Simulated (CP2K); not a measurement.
Two runs for the O K edge of propanal. Run A: CP2K XAS_TDP, all-electron GAPW, PBEh(45%), aug-cc-pVDZ, TDA, no relativity. Run B differs in one setting.

First lines with a strength over 0.0015. A:

```csv
atom,energy (eV),states,"strength, one atom"
O4 (bonded to C),526.40,1,0.0464
,533.10,1,0.0032
,533.23,1,0.0015
,534.40,1,0.0022
,535.07,1,0.0057
```

B:

```csv
atom,energy (eV),states,"strength, one atom"
O4 (bonded to C),531.96,1,0.0516
,539.29,1,0.0025
,540.04,1,0.0059
,540.27,1,0.0030
,540.79,1,0.0016
```

Q: Which was it: the basis, the functional, scalar relativity switched on, GW2X switched on?

The functional (functional from PBEh(45%) to PBEh(60%); the lines alone don't name the new value). A functional moves all lines by electronvolts and changes their spacings and strengths. Against PBEh(45%) in aug-cc-pVDZ, the leading line moves by +5.56 eV, to 531.96 eV; the strength of O4's goes from 0.0464 to 0.0516. The next line of O4 over the strength cut lies 7.33 eV higher, against 6.70.

Run times and hardware (CP2K, core-level spectrum, C3H6O, 10 atoms, basis aug-cc-pVDZ), all on 2 threads of Arm Neoverse V1, shared host:

| level | wall time |
| --- | --- |
| PBEh(45%), all-electron | 56 s |
| PBEh(60%), all-electron | 61 s |

[Banner, clock and machine lines of the logs are left out without a mark of their own.]

[Logs are printed without paths, hosts, clocks, repeated set-up lines and the standing remarks that a program may print on its own settings, such as how far it seeks lower states.]

[Hosts, paths, dates, database ids (printed as entryN), source tags and the programs' standing remarks are cut or masked in the printed files.]
